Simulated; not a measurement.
**Random rock-salt alloy of CaS and PbS (64 atoms): cost and accuracy of settings**

Aim: see how far forces, energy, pressure and gap of random rock-salt alloy of CaS and PbS (64 atoms) move when the settings change, and what each change costs. A setting counts as converged where the r.m.s. difference of forces stays under 1 % of the r.m.s. force.

Method: Kohn-Sham DFT, PBE, PAW (set soft_2), plane waves.

Report form: the programs' logs are mostly left out.

## (1) The structure

The cell holds 64 atoms: 12 Pb, 32 S and 20 Ca. Its edges and angles: a = 11.565 Å, b = 11.565 Å, c = 11.565 Å, α = 90.0°, β = 90.0°, γ = 90.0°. It derives from CaS (rock-salt) and PbS, repeated 2×2×2. Rock-salt CaS, 2 x 2 x 2 conventional cells, 12 of 32 Ca sites given to Pb at random (x = 0.375), lattice by Vegard's rule (a = 5.782 Å); not relaxed, displaced by a Gaussian of 0.02 Å.

What the set-up can't give: The host structure and its lattice constant were typed by rule, without a check against the phase diagram. Only the Γ point is sampled in the main run, in a cell whose shortest periodic width is 12 Å. Spin–orbit coupling is left out, which matters for the levels of the heavy elements.

## (2) Plane-wave single point

This run is the reference for what follows, at a cutoff of 420 eV.

Contents of input.yaml:

```yaml
crystal:
  lattice:
    - [11.5646, 0.0, 0.0]
    - [0.0, 11.5646, 0.0]
    - [0.0, 0.0, 11.5646]
  atoms:
    - { symbol: Pb, position: [0.00095, 0.00455, 0.00048] }
    - { symbol: S, position: [0.25057, 0.00287, 0.99926] }
    - { symbol: Pb, position: [0.99971, 0.25123, 0.24903] }
    - { symbol: S, position: [0.2523, 0.24832, 0.24742] }
    - { symbol: Ca, position: [0.24918, 0.99899, 0.25241] }
    - { symbol: S, position: [0.99996, 0.99994, 0.24784] }
    - { symbol: Ca, position: [0.24805, 0.24856, 0.00027] }
    - { symbol: S, position: [0.00121, 0.24889, 0.00082] }
[... 52 atom lines left out ...]
    - { symbol: Pb, position: [0.75251, 0.49989, 0.74779] }
    - { symbol: S, position: [0.50094, 0.5006, 0.74789] }
    - { symbol: Pb, position: [0.74894, 0.75225, 0.49997] }
    - { symbol: S, position: [0.50125, 0.74732, 0.50004] }
kpoints:
  mp_grid: { grid: [1, 1, 1] }
hamiltonian:
  xc: pbe
scf:
  occupations: { method: gaussian, width: 0.025 }
output:
  forces: true
  stress: true
  populations: true
  dos:
    method: { smearing: { sigma: 0.15 } }
    de: 0.1
    projected: { site_lists: { Ca: [Ca], Pb: [Pb], S: [S] } }
  eigenvalues: true
  write_density: true
  write_potential: true
  volumetric_format: npy
  elf: true
```

On the command line:

```
> dft run input.yaml --threads 4 --pin off --max-ram 8192MiB --backend cpu --events-out ev --progress --plain --runs-dir out
```

Run time: 17 s. Hardware: 4 threads of Arm Neoverse V2, shared host; peak memory 1.8 GiB.

Numbers from this run:

```yaml
free_energy: -208176.3379 eV
free_energy_per_atom: -3252.7553 eV/atom
scf_cycles: 8
pressure: 2.346 GPa
r_m_s_force_component: 0.2823 eV/Å
longest_force: 1.116 eV/Å
fermi_energy: 8.382 eV
spacing_of_highest_filled_and_lowest_empty_level: 1.823 eV
spilling_of_the_projection: 0.01115
```

The r.m.s. force component of 0.28 eV/Å and the pressure of 2.3 GPa set the scale for the differences below.

## (3) Accuracy high

The program's preset is set to high. The cutoff stays at 420 eV, so this doesn't test the plane-wave basis.

input.yaml: that of step 2 with these lines changed.

```diff
@@ -22,5 +22,2 @@
   eigenvalues: true
-  write_density: true
-  write_potential: true
-  volumetric_format: npy
-  elf: true
+accuracy: high
```

The job ended after 18 s (4 threads; peak memory 1.9 GiB).

Forces differ from the reference by 0.019 meV/Å r.m.s., 0.0066 % of their size, well within a tolerance of 1 %.

## (4) Dispersion D3(BJ)+ATM

Semilocal functionals miss long-range dispersion, so a term for it is added. Such a term doesn't depend on the density, so the levels stay.

This step: Kohn-Sham DFT, PBE+D3(BJ) with three-body term, PAW (set soft_2), plane waves.

input.yaml: that of step 3 with these lines changed.

```diff
@@ -11,2 +11,3 @@
   xc: pbe
+  dispersion: d3bjatm
 scf:
@@ -18,3 +19,3 @@
   dos:
-    method: { smearing: { sigma: 0.15 } }
+    method: { smearing: { sigma: 0.1 } }
     de: 0.1
@@ -22,2 +23 @@
   eigenvalues: true
-accuracy: high
```

It took 15 s on 4 threads; peak memory 1.8 GiB; 59 s of CPU time.

Forces differ from the reference by 1.3 meV/Å r.m.s., 0.46 % of their size; the pressure by -2.1 GPa.

## (5) K-mesh 2×2×2

A denser mesh tests the sampling of the Brillouin zone.

This step: Kohn-Sham DFT, PBE, PAW (set soft_2), plane waves.

input.yaml: that of step 4 with these lines changed.

```diff
@@ -8,6 +8,5 @@
 kpoints:
-  mp_grid: { grid: [1, 1, 1] }
+  mp_grid: { grid: [2, 2, 2] }
 hamiltonian:
   xc: pbe
-  dispersion: d3bjatm
 scf:
```

The job ended after 2.6 min (4 threads; peak memory 6.1 GiB).

The program notes that it cut back its work space to fit the memory limit.

Forces differ from the reference by 39 meV/Å r.m.s., 14 % of their size, far over a tolerance of 1 %; the energy by -14 meV/atom, the pressure by -0.18 GPa and the gap by -0.017 eV. It took 2.6 min and 7 cycles; the reference's time can't be set against it, since the two runs asked for unlike analyses. This is the tighter run, so the reference isn't converged in this setting (nor is this run shown to be).

## (6) Cutoff 500 eV

A higher cutoff tests whether the basis of the reference is converged. It goes from 420 to 500 eV.

input.yaml, the sections that differ from step 5:

```yaml
kpoints:
  mp_grid: { grid: [1, 1, 1] }
output:
  forces: true
  stress: true
  populations: true
  dos:
    method: { smearing: { sigma: 0.15 } }
    de: 0.1
    projected: { site_lists: { Ca: [Ca], Pb: [Pb], S: [S] } }
  eigenvalues: true
basis:
  ecutwfc: "500 eV"
# crystal, hamiltonian, scf: as in step 5
```

The job ended after 22 s (4 threads; peak memory 2.3 GiB; 85 s of CPU time).

Forces differ from the reference by 0.067 meV/Å r.m.s., 0.024 % of their size, well within a tolerance of 1 %; the energy by -0.26 meV/atom.

## (7) Another try, on a changed input

A doubtful change is made on purpose, to see how the program answers.

This step: Kohn-Sham DFT, PBE, PAW (set soft_2), localised support functions (medium).

input.yaml, the sections that differ from step 6:

```yaml
scf:
  occupations: { method: gaussian, width: 0.025 }
  eigensolver: { kind: { support_functions: { accuracy: medium, spacing: 0.6 } } }
  max_iter: 75
output:
  forces: true
# crystal, kpoints, hamiltonian: as in step 6
# basis: removed
```

Run time: 22 s. Hardware: 4 threads; peak memory 1.5 GiB.

The program notes that the band table was not solved further than the SCF left it, the forces don't sum to zero within tolerance, the grid leaves an egg-box force and it switched symmetry off.

The SCF closed, but on a changed input, so its numbers are not taken as the system's.

The fault in the input: a grid far too coarse (support_functions.spacing = 0.6). The fix is to leave the spacing at the level's default.

How far it lies from the reference, the plane-wave single point:

```
r.m.s. difference of force components : 1566 meV/Å
longest difference of force vectors   : 9198 meV/Å
force difference over r.m.s. force    : 554.9 %
energy difference                     : 3756 meV/atom
gap difference                        : 0.0668 eV
```

## (8) The ladder side by side

Each row is set against the plane-wave reference (Kohn-Sham DFT, PBE, PAW (set soft_2), plane waves; r.m.s. force component 0.282 eV/Å). Energies are set beside the reference only for runs with its functional, potentials and electron count. The program adds a Pulay correction for the finite basis to its stress, so pressure follows the cutoff otherwise than in a code without one. Times are for 4 threads of Arm Neoverse V2, shared host. The reference's time includes ELF and grids, which some other runs skip.

| run | Δ force, r.m.s. (meV/Å) | share of r.m.s. force (%) | Δ energy (meV/atom) | Δ pressure (GPa) | Δ gap (eV) | cycles | time | host memory (GiB) |
| --- | --- | --- | --- | --- | --- | --- | --- | --- |
| reference | - | - | - | - | - | 8 | 17 s | 1.8 |
| accuracy high | 0.019 | 0.0066 | 0 | 0 | 0 | 10 | 18 s | 1.9 |
| dispersion D3(BJ)+ATM | 1.28 | 0.455 | - | -2.07 | 0 | 8 | 15 s | 1.8 |
| k-mesh 2×2×2 | 39.4 | 14.0 | -14.1 | -0.181 | -0.0168 | 7 | 2.6 min | 6.1 |
| cutoff 500 eV | 0.067 | 0.0236 | -0.258 | 0 | 1.0e-4 | 8 | 22 s | 2.3 |

## (9) What the reference run shows

The comparisons rest on this run, so its electronic structure is set out here.

Length of the force by element:

| element | coordination | atoms | mean length of the force (eV/Å) | spread | least | most |
| --- | --- | --- | --- | --- | --- | --- |
| Ca | all | 20 | 0.170 | 0.051 | 0.0807 | 0.249 |
| Pb | all | 12 | 0.210 | 0.0664 | 0.0724 | 0.306 |
| S | all | 32 | 0.629 | 0.211 | 0.0793 | 1.12 |

Löwdin charges by element (they lack the spilled electrons, 0.098 e an atom on average):

| element | coordination | atoms | mean charge (e) | spread | least | most |
| --- | --- | --- | --- | --- | --- | --- |
| Ca | all | 20 | 1.57 | 0.0196 | 1.53 | 1.61 |
| Pb | all | 12 | 0.471 | 0.032 | 0.418 | 0.519 |
| S | all | 32 | -0.963 | 0.141 | -1.14 | -0.72 |

Charge against the make-up of the first shell:

| Ca neighbours of S | atoms | mean charge (e) |
| --- | --- | --- |
| 2 | 5 | -0.737 |
| 3 | 7 | -0.858 |
| 4 | 11 | -0.988 |
| 5 | 9 | -1.14 |

States in the cell by windows of 1 eV, zero at the Fermi level; the larger projections on atomic orbitals stand beside the total:

| from (eV) | to (eV) | total | S p | Pb p | Pb s | S s | Pb d |
| --- | --- | --- | --- | --- | --- | --- | --- |
| -18 | -17 | 115.4 | 0.3 | 0.0 | 0.0 | 0.5 | 114.5 |
| -17 | -16 | 4.6 | 0.0 | 0.0 | 0.0 | 0.0 | 4.6 |
| -16 | -15 | 0.0 | 0.0 | 0.0 | 0.0 | 0.0 | 0.0 |
| -15 | -14 | 0.1 | 0.0 | 0.0 | 0.0 | 0.1 | 0.0 |
| -14 | -13 | 13.1 | 0.2 | 0.8 | 1.5 | 9.1 | 0.1 |
| -13 | -12 | 50.8 | 0.1 | 3.4 | 0.7 | 43.7 | 0.5 |
| -12 | -10 | 0.0 | 0.0 | 0.0 | 0.0 | 0.0 | 0.0 |
| -10 | -9 | 3.5 | 0.9 | 0.0 | 2.3 | 0.2 | 0.0 |
| -9 | -8 | 16.2 | 3.4 | 0.0 | 10.9 | 1.6 | 0.0 |
| -8 | -7 | 4.4 | 0.7 | 0.0 | 2.8 | 0.8 | 0.0 |
| -7 | -6 | 0.0 | 0.0 | 0.0 | 0.0 | 0.0 | 0.0 |
| -6 | -5 | 5.7 | 3.6 | 2.0 | 0.0 | 0.0 | 0.0 |
| -5 | -4 | 39.2 | 28.5 | 6.9 | 0.1 | 0.6 | 0.0 |
| -4 | -3 | 56.3 | 46.8 | 4.5 | 0.3 | 0.6 | 0.1 |
| -3 | -2 | 74.0 | 67.6 | 0.8 | 1.4 | 0.3 | 0.2 |
| -2 | -1 | 12.4 | 9.0 | 0.2 | 2.3 | 0.1 | 0.0 |
| -1 | 0 | 4.3 | 2.9 | 0.1 | 1.0 | 0.0 | 0.0 |
| 0 | 1 | 4.2 | 0.2 | 2.0 | 0.0 | 0.4 | 0.0 |
| 1 | 2 | 26.2 | 0.9 | 7.9 | 0.0 | 1.1 | 0.0 |
| 2 | 3 | 38.7 | 4.7 | 14.8 | 0.1 | 1.7 | 0.0 |

Between -26 and -18 eV lie 120 more states.

The stored curve holds about 520 of the 560 electrons; the rest, give or take the few that broadening carries across the Fermi level, lie in deeper levels below its range.

The levels nearest the highest filled one (over half full), pooled over k-points and spins:

| level less the highest filled one (eV) | occupation |
| --- | --- |
| -0.614 | 2 |
| -0.555 | 2 |
| -0.502 | 2 |
| -0.0872 | 2 |
| -0.0516 | 2 |
| 0 | 2 |
| 1.82 | 0 |
| 1.91 | 0 |
| 1.91 | 0 |
| 1.98 | 0 |
| 2.00 | 0 |
| 2.01 | 0 |

ELF in the ac plane at fractional y = 0.000, with atoms of Pb and S and Ca within 0.2 Å of it. It is the smooth field of the valence electrons, not physical close to the nuclei.

Values, 13 rows by 16 columns, each cell a mean:
```
0.26 0.31 0.49 0.75 0.68 0.76 0.20 0.65 0.74 0.27 0.59 0.72 0.66 0.63 0.26 0.32
0.35 0.20 0.15 0.39 0.42 0.26 0.17 0.35 0.38 0.19 0.17 0.37 0.39 0.20 0.13 0.33
0.68 0.72 0.18 0.62 0.70 0.23 0.58 0.76 0.70 0.64 0.27 0.31 0.26 0.31 0.49 0.74
0.53 0.77 0.25 0.79 0.82 0.36 0.63 0.65 0.51 0.69 0.30 0.24 0.18 0.33 0.54 0.65
0.51 0.33 0.09 0.27 0.32 0.11 0.31 0.59 0.62 0.36 0.14 0.31 0.33 0.17 0.21 0.49
0.31 0.26 0.42 0.80 0.80 0.65 0.13 0.44 0.52 0.15 0.47 0.75 0.74 0.56 0.21 0.33
0.09 0.34 0.57 0.56 0.44 0.79 0.27 0.81 0.83 0.40 0.65 0.62 0.41 0.72 0.31 0.22
0.31 0.22 0.36 0.75 0.76 0.56 0.10 0.34 0.41 0.11 0.40 0.73 0.76 0.49 0.17 0.31
0.64 0.47 0.09 0.33 0.40 0.10 0.41 0.72 0.74 0.55 0.10 0.34 0.39 0.10 0.36 0.62
0.43 0.80 0.26 0.82 0.83 0.38 0.66 0.62 0.44 0.80 0.27 0.82 0.83 0.36 0.66 0.61
0.74 0.67 0.13 0.47 0.54 0.15 0.55 0.81 0.79 0.70 0.13 0.50 0.56 0.14 0.53 0.76
0.31 0.18 0.22 0.55 0.59 0.39 0.12 0.28 0.33 0.14 0.28 0.55 0.57 0.32 0.13 0.29
0.18 0.33 0.52 0.68 0.55 0.79 0.24 0.76 0.81 0.35 0.63 0.65 0.55 0.67 0.29 0.26
```
Columns run along a (11.6 Å), rows up along c (11.6 Å). Atoms in or near the plane, at fractional coordinates: Pb at (0.00, 0.00), S at (0.25, 0.00), Ca at (0.25, 0.25), S at (0.00, 0.25), Pb at (0.00, 0.50), S at (0.25, 0.50), Ca at (0.25, 0.75), S at (0.00, 0.75), Ca at (0.50, 0.00), S at (0.75, 0.00), Ca at (0.75, 0.25), S at (0.50, 0.25), Ca at (0.50, 0.50), S at (0.75, 0.50) and more.

Valence density in the ac plane at fractional y = 0.000, with atoms of Pb and S and Ca within 0.2 Å of it. It is the smooth field of the valence electrons, not physical close to the nuclei.

Ten steps, logarithmic in the rise over the least value, from '0' (0.05 × 1e0 e/Å³) to '9' (8.45 × 1e0 e/Å³), each cell a mean:
```
986323554553224788631245555422478
653112345432102455310134444211245
221000122210000121100012222100012
332100022210002333210023443100123
554211367641123555432246776422345
355313689863134534542358998532454
454312689863134545542357997522455
443100356531013454421134664311234
221000012100001222110012222100122
432101233321000122100012333200123
765213455542113576520234555321357
986324553553225898741245435432479
986323554553125788631245555422468
653212345432002465310124444311246
321000122210000121100012222100012
332100123210012333210002331000123
554211467641124555431135775201345
355313689863135534542257997412454
454312588852134545542147887412455
543200245420013454421013553101244
321000011100001222210001211000122
432101233321000222100012332100123
764212455543113677521234554321357
986323553553225899742345445432479
```
Columns run along a (11.6 Å), rows up along c (11.6 Å). Atoms in or near the plane, at fractional coordinates: Pb at (0.00, 0.00), S at (0.25, 0.00), Ca at (0.25, 0.25), S at (0.00, 0.25), Pb at (0.00, 0.50), S at (0.25, 0.50), Ca at (0.25, 0.75), S at (0.00, 0.75), Ca at (0.50, 0.00), S at (0.75, 0.00), Ca at (0.75, 0.25), S at (0.50, 0.25), Ca at (0.50, 0.50), S at (0.75, 0.50) and more.

Mean Löwdin charges: Ca +1.57, Pb +0.47, S -0.96 e (they miss 1.1 % of the electrons, so they add up to more than the cell's charge). The charge on S changes by -0.134 e for each Ca neighbour that takes the place of another kind, on average.

## (10) Structure statistics

These statistics describe the geometry on which the runs were made.

Density 4.63 g/cm³, 24.17 Å³ an atom.

g(r), total and by pair (bins of 0.2 Å):

| r (Å) | total | S-S | S-Ca | S-Pb | Ca-Ca | Ca-Pb | Pb-Pb |
| --- | --- | --- | --- | --- | --- | --- | --- |
| 2.80 | 4.38 | 0.00 | 8.65 | 8.95 | 0.00 | 0.00 | 0.00 |
| 3.00 | 2.52 | 0.00 | 5.15 | 4.84 | 0.00 | 0.00 | 0.00 |
| 3.20 | 0.00 | 0.00 | 0.00 | 0.00 | 0.00 | 0.00 | 0.00 |
| 3.40 | 0.00 | 0.00 | 0.00 | 0.00 | 0.00 | 0.00 | 0.00 |
| 3.60 | 0.00 | 0.00 | 0.00 | 0.00 | 0.00 | 0.00 | 0.00 |
| 3.80 | 0.00 | 0.00 | 0.00 | 0.00 | 0.00 | 0.00 | 0.00 |
| 4.00 | 4.41 | 9.03 | 0.00 | 0.00 | 8.70 | 8.85 | 7.75 |
| 4.20 | 2.49 | 4.80 | 0.00 | 0.00 | 4.70 | 5.60 | 5.00 |
| 4.40 | 0.00 | 0.00 | 0.00 | 0.00 | 0.00 | 0.00 | 0.00 |
| 4.60 | 0.00 | 0.00 | 0.00 | 0.00 | 0.00 | 0.00 | 0.00 |
| 4.80 | 0.00 | 0.00 | 0.00 | 0.00 | 0.00 | 0.00 | 0.00 |
| 5.00 | 3.06 | 0.00 | 6.14 | 6.12 | 0.00 | 0.00 | 0.00 |
| 5.20 | 0.00 | 0.00 | 0.00 | 0.00 | 0.00 | 0.00 | 0.00 |
| 5.40 | 0.00 | 0.00 | 0.00 | 0.00 | 0.00 | 0.00 | 0.00 |
| 5.60 | 0.02 | 0.04 | 0.00 | 0.00 | 0.00 | 0.08 | 0.00 |
| 5.80 | 1.71 | 3.42 | 0.00 | 0.00 | 3.31 | 3.60 | 3.07 |
| 6.00 | 0.00 | 0.00 | 0.00 | 0.00 | 0.00 | 0.00 | 0.00 |
| 6.20 | 0.00 | 0.00 | 0.00 | 0.00 | 0.00 | 0.00 | 0.00 |
| 6.40 | 4.97 | 0.00 | 9.90 | 10.04 | 0.00 | 0.00 | 0.00 |
| 6.60 | 0.55 | 0.00 | 1.15 | 1.01 | 0.00 | 0.00 | 0.00 |
| 6.80 | 0.00 | 0.00 | 0.00 | 0.00 | 0.00 | 0.00 | 0.00 |
| 7.00 | 3.40 | 6.70 | 0.00 | 0.00 | 7.00 | 6.60 | 7.35 |
| 7.20 | 1.20 | 2.48 | 0.00 | 0.00 | 2.42 | 2.17 | 2.52 |
| 7.40 | 0.00 | 0.00 | 0.00 | 0.00 | 0.00 | 0.00 | 0.00 |
| 7.60 | 0.00 | 0.00 | 0.00 | 0.00 | 0.00 | 0.00 | 0.00 |
| 7.80 | 0.00 | 0.00 | 0.00 | 0.00 | 0.00 | 0.00 | 0.00 |

Bonds by pair of elements; cutoffs follow the first minimum of g(r), held within bounds set by covalent radii, and pairs that aren't listed don't count as bonded:

| pair A-B | cutoff (Å) | bonds | mean length (Å) | spread (Å) | shortest (Å) | B about A | A about B |
| --- | --- | --- | --- | --- | --- | --- | --- |
| S-Ca | 3.33 | 120 | 2.89 | 0.027 | 2.83 | 3.75 | 6 |
| S-Pb | 3.38 | 72 | 2.89 | 0.03 | 2.83 | 2.25 | 6 |

How many atoms have how many bonded neighbours:

| element | mean | 6 |
| --- | --- | --- |
| Ca | 6 | 20 |
| Pb | 6 | 12 |
| S | 6 | 32 |

With the cutoffs above, all Ca atoms have 6, all Pb atoms have 6 and all S atoms have 6 bonded neighbours.

Local excerpt of 13 atoms (numbers count through the whole input) about S48, picked at random; x, y, z are measured from there.

| atom | x | y | z | distance (Å) | bonds | Löwdin charge (e) | Fx | Fy | Fz (eV/Å) |
| --- | --- | --- | --- | --- | --- | --- | --- | --- | --- |
| S48 | 0.00 | 0.00 | 0.00 | 0.00 | 6 | -0.96 | 0.71 | -0.09 | 0.63 |
| Pb15 | -2.85 | 0.00 | 0.02 | 2.85 | 6 | 0.42 | -0.19 | 0.02 | -0.09 |
| Pb35 | 0.01 | -0.03 | -2.87 | 2.87 | 6 | 0.46 | -0.08 | 0.19 | -0.08 |
| Ca47 | 2.89 | 0.01 | 0.01 | 2.89 | 6 | 1.57 | 0.20 | -0.04 | 0.07 |
| Ca57 | 0.02 | 2.90 | 0.02 | 2.90 | 6 | 1.57 | 0.08 | -0.04 | -0.10 |
| Ca41 | 0.03 | -2.91 | -0.02 | 2.91 | 6 | 1.57 | 0.01 | -0.02 | 0.08 |
| Ca43 | 0.01 | -0.02 | 2.92 | 2.92 | 6 | 1.56 | 0.06 | 0.10 | -0.04 |
| S26 | -2.81 | 2.87 | 0.02 | 4.02 | 6 | -0.98 | 0.21 | 0.56 | 0.01 |
| S4 | -2.84 | -0.02 | -2.91 | 4.06 | 6 | -0.89 | -0.19 | 0.05 | -0.45 |
| S62 | 0.04 | 2.89 | 2.88 | 4.08 | 6 | -1.14 | -0.50 | -0.06 | 0.08 |
| S46 | 0.03 | -2.89 | 2.88 | 4.08 | 6 | -1.13 | -0.58 | -0.01 | -0.03 |
| S38 | 0.03 | -2.88 | -2.90 | 4.09 | 6 | -1.13 | 0.00 | -0.52 | 0.14 |
| S12 | -2.91 | -0.01 | 2.89 | 4.10 | 6 | -1.14 | 0.19 | -0.02 | 0.54 |

The column of bonds counts only the pairs S-Ca within 3.33 Å, S-Pb within 3.38 Å; other neighbours, such as metal atoms beside each other in a compound, aren't counted, and periodic images can show an atom twice.

## (11) Summary of results

```json
{
 "free energy per atom": "-3252.7553 eV/atom",
 "density": "4.631 g/cm³",
 "pressure": "2.346 GPa",
 "r.m.s. force component": "0.2823 eV/Å",
 "gap (highest filled to lowest empty level)": "1.823 eV",
 "wall time of the 6 DFT runs": "4.2 min"
}
```

In words: Tightening the reference moves its forces by 0.024 % with a cutoff of 500 eV, 14 % with the k-mesh 2×2×2 and 0.0066 % with the preset high at the same cutoff, so it isn't converged in k-sampling. The change to dispersion D3(BJ)+ATM moves the forces by 1.3 meV/Å r.m.s. (0.46 %).

The highest filled and lowest empty levels differ by 1.82 eV (at Γ alone); a semilocal functional narrows such gaps, while the missing spin–orbit coupling widens them for these heavy elements, so the errors pull opposite ways. With the cutoffs above, all Ca atoms have 6, all Pb atoms have 6 and all S atoms have 6 bonded neighbours.

**Limits.** The geometry was built by rule, was displaced at random and isn't relaxed at this level: its force components are 0.28 eV/Å r.m.s. The pressure of 2.3 GPa belongs to a cell and atoms that aren't relaxed at this level.

[Logs are printed without paths, hosts, clocks, repeated set-up lines and the standing remarks that a program may print on its own settings, such as how far it seeks lower states.]

[Hosts, paths, dates, database ids (printed as entryN), source tags and the programs' standing remarks are cut or masked in the printed files.]
